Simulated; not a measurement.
# ZnBr2 (model cell, started as fluorite): following an unstable mode, part 2 of 3

Aim: this structure of ZnBr2 (model cell, started as fluorite) is to be tested for unstable modes, and one is followed downhill.

DFT PBE, scalar-relativistic, plane waves, PAW.

So far, highest frequency on the path or at a solved wavevector (cm⁻¹): step 2 (response at finite wavevector) 161. Also lowest frequency on the path (cm⁻¹): step 2 -145.

The structure was built from a prototype and need not be the compound's stable phase.

### 4. The mode frozen in, largest atomic shift 0.6 Å

The atoms are moved along the unstable eigenvector, the largest shift by 0.6 Å, with the cell fixed.

Contents of input.yaml:

```yaml
crystal:
  lattice:
    - [0.0, 0.0, -6.7591889624]
    - [6.7591889624, 0.0, 0.0]
    - [3.3795944812, -6.7591889624, -3.3795944812]
  atoms:
    - { symbol: Zn, position: [0.5, 0.5, 0.0] }
    - { symbol: Zn, position: [0.0, 0.0, 0.0] }
    - { symbol: Zn, position: [0.25, 0.75, 0.5] }
    - { symbol: Zn, position: [0.75, 0.25, 0.5] }
    - { symbol: Br, position: [0.625, 0.7137680465, 0.25] }
    - { symbol: Br, position: [0.125, 0.0362319535, 0.25] }
    - { symbol: Br, position: [0.2862319535, 0.875, 0.75] }
    - { symbol: Br, position: [0.9637680465, 0.375, 0.75] }
    - { symbol: Br, position: [0.4637680465, 0.375, 0.75] }
    - { symbol: Br, position: [0.7862319535, 0.875, 0.75] }
    - { symbol: Br, position: [0.125, 0.5362319535, 0.25] }
    - { symbol: Br, position: [0.625, 0.2137680465, 0.25] }
kpoints:
  mp_grid: { grid: [6, 6, 6] }
hamiltonian:
  xc: pbe
scf:
  occupations: { method: methfessel_paxton, width: 0.15 }
output:
  forces: true
  stress: true
  eigenvalues: true
```

Started as:

```sh
$ dft run input.yaml --threads 4 --pin off --max-ram 7168MiB --backend cpu --events-out ev --progress --plain --runs-dir out
```

Numbers of over 12 decimals in the logs are rounded to 6 here.

Log:

```text
[...]
Crystal: 12 atoms, lattice volume = 308.805 Å³
Basis set: ecut = 420 eV, 6063 PW (Γ), exchange–correlation on 96×96×120 points (8 copies of the dense FFT grid, shifted against one another)
Bands: 64, of which v1, the nominal top of the filled ones, is band 52 counted from 1 (51 counted from 0)
Symmetry: 16 space group operations
[...]
k-points: 30 of 216
[...]
k-point 0: bands = [... 48 lower, 3.7114, 3.8949, 4.1385, 4.1385, 4.8497, 5.8621, 8.0814, 8.1298, ... 4 higher]
  k-point 1: bands = [... 48 lower, 3.5939, 3.8789, 4.1371, 4.1371, 5.2425, 5.8390, 7.7312, 7.8946, ... 4 higher]
  k-point 2: bands = [... 48 lower, 3.7626, 3.8322, 4.1333, 4.1333, 5.9170, 5.9846, 6.9752, 7.4089, ... 4 higher]
  k-point 29: bands = [... 48 lower, 2.9994, 2.9994, 3.5230, 3.5230, 6.7519, 6.7519, 6.9106, 6.9106, ... 4 higher]
[key lines of the parts left out:]
SCF converged after 7 iterations
Free energy (F): -35548.167236 eV
Fermi energy:    4.548518 eV
P = ⅓ Tr σ = -0.0221 GPa (-0.221 kbar)
```

The job ended after 11 s (4 threads of Arm Neoverse V2, shared host; peak memory 1 GiB; 43 s of CPU time).

This step gave:

```
pressure                         : -0.02205 GPa
gap on the k-mesh                : 0.7112 eV
energy from the undistorted cell : -237.9 meV/atom
```

The energy, extrapolated to zero smearing, is -237.94 meV/atom against the undistorted cell.

The run ends at a pressure of -0.02 GPa, with forces up to 0.47 eV/Å.

### 5. Energy along the mode, all amplitudes (two of the runs are shown above)

An imaginary frequency means negative curvature, so the energy should fall and then rise again as anharmonic terms take over.

Numbers from this step:

* depth at the lowest point sampled: 237.9 meV/atom
* largest atomic shift at that point: 0.6 Å

Energy from the parent against largest atomic shift:

```csv
largest atomic shift (Å),energy from the parent (meV/atom)
0.000,0
0.040,-2.52
0.080,-9.81
0.140,-28.3
0.220,-63.0
0.320,-114
0.450,-179
0.600,-238
```

Displacement at unit largest shift by atom:

```csv
atom,x (Å),y (Å),z (Å),size
Zn1,0.00,0.00,0.00,0.00
Zn2,0.00,0.00,0.00,0.00
Zn3,0.00,0.00,0.00,0.00
Zn4,0.00,0.00,0.00,0.00
Br5,1.00,0.00,0.00,1.00
Br6,-1.00,0.00,0.00,1.00
Br7,0.00,0.00,1.00,1.00
Br8,0.00,0.00,-1.00,1.00
Br9,0.00,0.00,-1.00,1.00
Br10,0.00,0.00,1.00,1.00
Br11,-1.00,0.00,0.00,1.00
Br12,1.00,0.00,0.00,1.00
```

The lowest of the steps tried is the last one, at 0.6 Å, 238 meV/atom below the parent; the bottom of the well need not coincide with a step.

### 6. Relaxation from the frozen mode

Starting from the lowest point found, all atoms and the cell are let go, so that strain and other modes of the same symmetry can join in.

Changes to input.yaml since step 4:

```diff
@@ -28 +28,10 @@
   eigenvalues: true
+  write_density: true
+  write_potential: true
+  elf: true
+  volumetric_format: npy
+relax:
+  adjacent_minimum: "off"
+  f_tol: 0.002
+  max_steps: 120
+  cell: { stress_tol: 0.03 }
```

Log:

```text
[...]
Crystal: 12 atoms, lattice volume = 308.805 Å³
Basis set: ecut = 420 eV, 6063 PW (Γ), exchange–correlation on 96×96×120 points (8 copies of the dense FFT grid, shifted against one another)
Bands: 64, of which v1, the nominal top of the filled ones, is band 52 counted from 1 (51 counted from 0)
Symmetry: 16 space group operations
[...]
k-points: 30 of 216
[...]
SCF iter   1: F=—  HF=-35548.166287 eV  |F-HF|=—  |Δ(HF+E_count)|=         —  Δρ=1.31e-3  dr2=5.02e-3  ethr=1.77e-3  ⟨swp⟩=11.5  Hψ=10942  notcnv=0  defer=4
[...]
SCF iter   7: F=-35548.167236 eV  HF=-35548.167236 eV  |F-HF|=8.89e-8  |Δ(HF+E_count)|=   7.30e-7  S|Δr|=    0.00e0  Δρ=3.19e-6  dr2=4.48e-8  ethr=9.62e-11  ⟨swp⟩=15.7  Hψ=17146  notcnv=0
SCF 1 converged in 7 iterations: F = -35548.167236 eV  dr2 = 4.48e-8
[...]
relax step   1: F+E_penalty+E_count = -35548.16723614 eV  Δ(F+E_penalty+E_count) = +0.000e0 eV  max|allowed force component| = 4.685e-1 eV/Å  Δτ_max = 0.0000 Å  P = -0.022 GPa  Ω = 308.805 Å³  (7 SCF iters, dr2 threshold 1.00e-7 eV, accepted)
Crystal: 12 atoms, lattice volume = 326.909 Å³
Basis set: ecut = 420 eV, 6369 PW (Γ), exchange–correlation on 96×96×120 points (8 copies of the dense FFT grid, shifted against one another)
[...]
SCF iter   7: F=-35548.953163 eV  HF=-35548.953162 eV  |F-HF|=1.05e-6  |Δ(HF+E_count)|=   1.49e-5  S|Δr|=    0.00e0  Δρ=1.42e-5  dr2=7.08e-7  ethr=1.15e-9  ⟨swp⟩=18.5  Hψ=22801  notcnv=0
SCF 2 converged in 7 iterations: F = -35548.953163 eV  dr2 = 7.08e-7
  Residual-converged pass: ⟨swp⟩=1.0  Hψ=2040  notcnv=0  max |occ|·‖R‖ = 7.1e-9 eV (tolerance 1.0e-8 eV)  dr2=7.08e-7  dr2_onsite=5.80e-8  max |Δocc| = 4.4e-16
relax step   2: F+E_penalty+E_count = -35548.95316336 eV  Δ(F+E_penalty+E_count) = -7.859e-1 eV  max|allowed force component| = 2.932e-1 eV/Å  Δτ_max = 0.1968 Å  P = -0.983 GPa  Ω = 326.909 Å³  energy of the carried Pulay correction = -3.951e-3 eV  (7 SCF iters, dr2 threshold 1.20e-6 eV, accepted)
Crystal: 12 atoms, lattice volume = 309.250 Å³
Basis set: ecut = 420 eV, 6057 PW (Γ), exchange–correlation on 96×96×120 points (8 copies of the dense FFT grid, shifted against one another)
[...]
SCF iter   6: F=-35549.152813 eV  HF=-35549.152811 eV  |F-HF|=1.25e-6  |Δ(HF+E_count)|=   2.38e-5  S|Δr|=    0.00e0  Δρ=1.62e-5  dr2=8.80e-7  ethr=1.15e-9  ⟨swp⟩=15.4  Hψ=22543  notcnv=0
SCF 3 converged in 6 iterations: F = -35549.152813 eV  dr2 = 8.80e-7
[...]
relax step   3: F+E_penalty+E_count = -35549.15281267 eV  Δ(F+E_penalty+E_count) = -1.996e-1 eV  max|allowed force component| = 2.311e-2 eV/Å  Δτ_max = 0.1816 Å  P = +2.830 GPa  Ω = 309.250 Å³  energy of the carried Pulay correction = -9.993e-5 eV  (6 SCF iters, dr2 threshold 1.20e-6 eV, accepted)
[... from here on, the SCF cycles and remarks between the steps are left out ...]
relax step   4: F+E_penalty+E_count = -35549.38777484 eV  Δ(F+E_penalty+E_count) = -2.350e-1 eV  max|allowed force component| = 4.047e-5 eV/Å  Δτ_max = 0.0894 Å  P = +0.356 GPa  Ω = 332.885 Å³  energy of the carried Pulay correction = -5.206e-3 eV  (7 SCF iters, dr2 threshold 1.20e-6 eV, accepted)
relax step   5: F+E_penalty+E_count = -35549.47936845 eV  Δ(F+E_penalty+E_count) = -9.159e-2 eV  max|allowed force component| = 3.843e-2 eV/Å  Δτ_max = 0.1069 Å  P = -0.226 GPa  Ω = 347.069 Å³  energy of the carried Pulay correction = -8.095e-3 eV  (6 SCF iters, dr2 threshold 1.20e-6 eV, accepted)
relax step   6: F+E_penalty+E_count = -35549.48488828 eV  Δ(F+E_penalty+E_count) = -5.520e-3 eV  max|allowed force component| = 1.479e-3 eV/Å  Δτ_max = 0.0395 Å  P = -0.113 GPa  Ω = 347.985 Å³  energy of the carried Pulay correction = -8.277e-3 eV  (6 SCF iters, dr2 threshold 2.02e-7 eV, accepted)
relax step   7: F+E_penalty+E_count = -35549.48556490 eV  Δ(F+E_penalty+E_count) = -6.766e-4 eV  max|allowed force component| = 3.652e-4 eV/Å  Δτ_max = 0.0021 Å  P = +0.015 GPa  Ω = 346.681 Å³  energy of the carried Pulay correction = -8.018e-3 eV  (5 SCF iters, dr2 threshold 5.29e-8 eV, accepted)
relax step   8: F+E_penalty+E_count = -35549.51172947 eV  Δ(F+E_penalty+E_count) = -2.616e-2 eV  max|allowed force component| = 4.293e-4 eV/Å  Δτ_max = 0.0000 Å  P = +0.139 GPa  Ω = 346.681 Å³  stress off target by 2.08e-1 GPa  SCF on the basis re-selected at this cell (its energy is not comparable with the rows above)  (9 SCF iters)
relax step   9: F+E_penalty+E_count = -35549.51618299 eV  Δ(F+E_penalty+E_count) = -4.454e-3 eV  max|allowed force component| = 1.833e-3 eV/Å  Δτ_max = 0.0239 Å  P = +0.048 GPa  Ω = 349.338 Å³  energy of the carried Pulay correction = -6.000e-4 eV  (6 SCF iters, dr2 threshold 1.08e-7 eV, accepted)
relax step  10: F+E_penalty+E_count = -35549.51711175 eV  Δ(F+E_penalty+E_count) = -9.288e-4 eV  max|allowed force component| = 1.074e-3 eV/Å  Δτ_max = 0.0186 Å  P = -0.001 GPa  Ω = 351.101 Å³  energy of the carried Pulay correction = -9.980e-4 eV  (7 SCF iters, dr2 threshold 1.47e-8 eV, accepted)
relax step  11: F+E_penalty+E_count = -35549.51709173 eV  Δ(F+E_penalty+E_count) = +2.002e-5 eV  max|allowed force component| = 1.206e-4 eV/Å  Δτ_max = 0.0048 Å  P = -0.001 GPa  Ω = 351.414 Å³  energy of the carried Pulay correction = -1.068e-3 eV  (8 SCF iters, accepted)
[...]
SCF iter   7: F=-35549.518122 eV  HF=-35549.518122 eV  |F-HF|=7.28e-12  |Δ(HF+E_count)|=   1.01e-8  S|Δr|=    0.00e0  Δρ=5.42e-8  dr2=1.50e-11  ethr=1.00e-12  ⟨swp⟩=9.4  Hψ=11096  notcnv=0
SCF 12 converged in 7 iterations: F = -35549.518122 eV  dr2 = 1.50e-11
relax step  12: F+E_penalty+E_count = -35549.51812208 eV  Δ(F+E_penalty+E_count) = -1.030e-3 eV  max|allowed force component| = 1.621e-4 eV/Å  Δτ_max = 0.0000 Å  P = -0.003 GPa  Ω = 351.414 Å³  stress off target by 3.09e-3 GPa  SCF on the basis re-selected at this cell (its energy is not comparable with the rows above)  (7 SCF iters)
[...]
SCF converged after 7 iterations
[...]
Free energy (F): -35549.518122 eV
[...]
Internal energy: -35549.518123 eV  (E = F + TS)
E sigma→0 (E₀):  -35549.518122 eV
Entropy (-TS):   0.000001 eV (0.000 meV/atom)
Fermi energy:    2.896732 eV
[...]
--- Forces (eV/Å), atoms counted from 1 ---
  atom   1  Zn    -0.00000000     0.00000000    -0.00000000
  atom   2  Zn    -0.00000000     0.00000000     0.00000000
  atom   3  Zn     0.00000000    -0.00000000     0.00000000
  atom   4  Zn     0.00000000    -0.00000000    -0.00000000
  atom   5  Br     0.00016209     0.00000000    -0.00000000
  atom   6  Br    -0.00016209    -0.00000000    -0.00000000
  atom   7  Br     0.00000000    -0.00000000     0.00016209
  atom   8  Br    -0.00000000     0.00000000    -0.00016209
  atom   9  Br     0.00000000     0.00000000    -0.00016209
  atom  10  Br     0.00000000    -0.00000000     0.00016209
  atom  11  Br    -0.00016209    -0.00000000     0.00000000
  atom  12  Br     0.00016209     0.00000000     0.00000000
  max |Σ_I F_I| component: 6.88e-18 eV/Å
--- Stress (GPa, compression-positive) ---
       -0.003092       0.000000       0.000000
        0.000000      -0.002299      -0.000000
        0.000000       0.000000      -0.003092
  P = ⅓ Tr σ = -0.0028 GPa (-0.028 kbar)
--- Band table (eV; the first three rows and the last of 30) ---
  k-point 0: bands = [... 48 lower, 2.2041, 2.2178, 2.2178, 2.3760, 3.3527, 3.6740, 7.2376, 7.3183, ... 8 higher]
  k-point 1: bands = [... 48 lower, 2.0292, 2.0632, 2.2040, 2.2040, 3.8436, 3.9988, 7.1267, 7.4738, ... 8 higher]
  k-point 2: bands = [... 48 lower, 1.9545, 2.0242, 2.3220, 2.3220, 4.7599, 4.8546, 6.6353, 7.1313, ... 8 higher]
  k-point 29: bands = [... 48 lower, 1.9873, 1.9873, 2.1744, 2.1744, 5.7564, 5.7564, 5.7929, 5.7929, ... 8 higher]
--- Relaxed structure (10 steps of the walk, 10 accepted, 2 SCFs on fresh bases) ---
  F+E_penalty+E_count = -35549.51812208 eV   max|allowed force component| = 1.621e-4 eV/Å   (the final SCF, on the basis selected at the relaxed cell)
  cell:  # Å, volume = 351.4135 Å³
    - [0.0, 0.0, -7.691422]
    - [7.691422, 0.0, 0.0]
    - [3.845711, -5.940256, -3.845711]
  atoms:
    - { symbol: Zn, position: [0.5, 0.5, 0] }
    - { symbol: Zn, position: [-2.8872752653167145e-19, 3.7427642328179123e-19, 0] }
    - { symbol: Zn, position: [0.250000, 0.75, 0.500000] }
    - { symbol: Zn, position: [0.75, 0.250000, 0.500000] }
    - { symbol: Br, position: [0.625000, 0.811335, 0.250000] }
    - { symbol: Br, position: [0.125000, -0.061335, 0.250000] }
    - { symbol: Br, position: [0.188665, 0.875, 0.750000] }
    - { symbol: Br, position: [1.061335, 0.375000, 0.750000] }
    - { symbol: Br, position: [0.561335, 0.375000, 0.750000] }
    - { symbol: Br, position: [0.688665, 0.875, 0.750000] }
    - { symbol: Br, position: [0.125000, 0.438665, 0.250000] }
    - { symbol: Br, position: [0.625000, 0.311335, 0.250000] }
```

Wall time 3.2 min (4 threads); peak memory 1.1 GiB.

Relaxation path:

```
step  energy less that of the first step (eV)  largest force component (eV/Å)  pressure (GPa)  volume (Å³)
   1                                   0.0000                          0.4685           -0.02       308.80
   2                                  -0.7859                          0.2932           -0.98       326.91
   3                                  -0.9856                          0.0231            2.83       309.25
   4                                  -1.2205                          0.0000            0.36       332.88
   5                                  -1.3121                          0.0384           -0.23       347.07
   6                                  -1.3177                          0.0015           -0.11       347.99
   7                                  -1.3183                          0.0004            0.01       346.68
  8*                                  -1.3445                          0.0004            0.14       346.68
   9                                  -1.3489                          0.0018            0.05       349.34
  10                                  -1.3499                          0.0011            0.00       351.10
  11                                  -1.3499                          0.0001            0.00       351.41
 12*                                  -1.3509                          0.0002            0.00       351.41
```

Relaxation steps marked * repeat the geometry before them on a plane-wave basis chosen anew for their cell, so energy and pressure can jump there.

The run keeps the 16 symmetry operations that it works with, so distortions that break them were not tested.

```csv
cell as run,before,after,change
a (Å),6.759,7.691,+13.8 %
b (Å),6.759,7.691,+13.8 %
c (Å),8.278,8.054,-2.7 %
α (°),65.91,61.48,-6.7 %
β (°),65.91,61.48,-6.7 %
volume (Å³/atom),25.73,29.28,+13.8 %
```

The atoms that moved most (Å, as changes of fractional coordinates times the final cell):

```csv
atom,dx,dy,dz,length
Br8,0.000,0.000,-0.750,0.750
Br10,0.000,0.000,0.750,0.750
Br9,0.000,0.000,-0.750,0.750
Br5,0.750,0.000,0.000,0.750
Br7,0.000,0.000,0.750,0.750
Br11,-0.750,0.000,0.000,0.750
Br12,0.750,0.000,0.000,0.750
Br6,-0.750,0.000,0.000,0.750
```

The relaxed structure:

```cif
data_structure
_symmetry_space_group_name_H-M 'P 1'
_symmetry_Int_Tables_number 1
_cell_length_a 7.6914
_cell_length_b 7.6914
_cell_length_c 8.0539
_cell_angle_alpha 61.478
_cell_angle_beta 61.478
_cell_angle_gamma 90.000
_cell_volume 351.41
loop_
_atom_site_label
_atom_site_type_symbol
_atom_site_fract_x
_atom_site_fract_y
_atom_site_fract_z
_atom_site_occupancy
Zn1 Zn 0.50000 0.50000 0.00000 1
Zn2 Zn 0.00000 0.00000 0.00000 1
Zn3 Zn 0.25000 0.75000 0.50000 1
Zn4 Zn 0.75000 0.25000 0.50000 1
Br5 Br 0.62500 0.81134 0.25000 1
Br6 Br 0.12500 0.93866 0.25000 1
Br7 Br 0.18866 0.87500 0.75000 1
Br8 Br 0.06134 0.37500 0.75000 1
Br9 Br 0.56134 0.37500 0.75000 1
Br10 Br 0.68866 0.87500 0.75000 1
Br11 Br 0.12500 0.43866 0.25000 1
Br12 Br 0.62500 0.31134 0.25000 1
```

Numbers from this step:

- pressure: -0.002828 GPa
- volume per atom: 29.28 Å³
- gap on the k-mesh: 0.9532 eV

(Part 2 of 3 ends here.)

[Logs are printed without paths, hosts, clocks, repeated set-up lines and the standing remarks that a program may print on its own settings, such as how far it seeks lower states.]

[Hosts, paths, dates, database ids (printed as entryN), source tags and the programs' standing remarks are cut or masked in the printed files.]
